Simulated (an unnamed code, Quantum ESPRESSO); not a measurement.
# 1T-SnS2, 2 layers, AA stacking: the gap on the mesh at a withheld member of a series

Method. Quantum ESPRESSO 7.5, PBE, SG15 norm-conserving. Cell and atoms are relaxed under PBE-D3(BJ) (GBRV files) and held. Screened hybrids with norm-conserving files, screening 0.106 per bohr, fixed occupations, a 9×9×1 mesh with exchange on 3×3×1 q points. Levels count from the potential in the middle of the vacuum. The series steps the share of short-range exact exchange (0.25 is HSE06, 0 is PBE).

| share of short-range exact exchange | gap on the mesh (eV) |
| --- | --- |
| 0 | 1.552 |
| 0.125 | 1.898 |
| 0.25 | 2.259 |
| 0.3 | 2.408 |

To predict: What is the gap on the mesh at 0.4?

**Fit.** The rows at 0.25 and 0.3 give a slope of (2.408 − (2.259))/(0.3 − (0.25)) = 2.98, so a straight line gives 2.706 eV. A parabola through these and the row at 0.125 gives 2.714 eV.

What the calculation gave: 2.712 eV. The line misses by −0.006 and the parabola by +0.002 eV. Both misses are under 5 % of the step from the nearer row.

Caveats: Gaps are those of the mesh; no spin-orbit coupling; the q mesh was not tested; the geometry stays that of PBE-D3(BJ).

Wall times in the study that this comes from, which may hold more runs than are used here (SnS2, 6 atoms), all on 4 MPI ranks of Arm Neoverse V2, shared host:

| program | run | level | k-mesh | cutoff | runs | wall time |
| --- | --- | --- | --- | --- | --- | --- |
| Quantum ESPRESSO's pw.x | SCF | PBE | 9×9×1 | 60 Ry | 1 | 26 s |
| Quantum ESPRESSO's pp.x | post-processing | PBE | – | – | 1 | 0.73 s |
| Quantum ESPRESSO's pw.x | SCF | screened hybrid | 9×9×1 | 60 Ry | 3 | 2.8 to 4.8 min each |
| Quantum ESPRESSO's pp.x | post-processing | screened hybrid | – | – | 3 | 0.74 s each |
| Quantum ESPRESSO's pw.x | SCF | HSE06 | 9×9×1 | 60 Ry | 1 | 3.3 min |
| Quantum ESPRESSO's pp.x | post-processing | HSE06 | – | – | 1 | 0.74 s |

Each time is that of one step. Some steps read the files of earlier runs, which need not all be listed here.
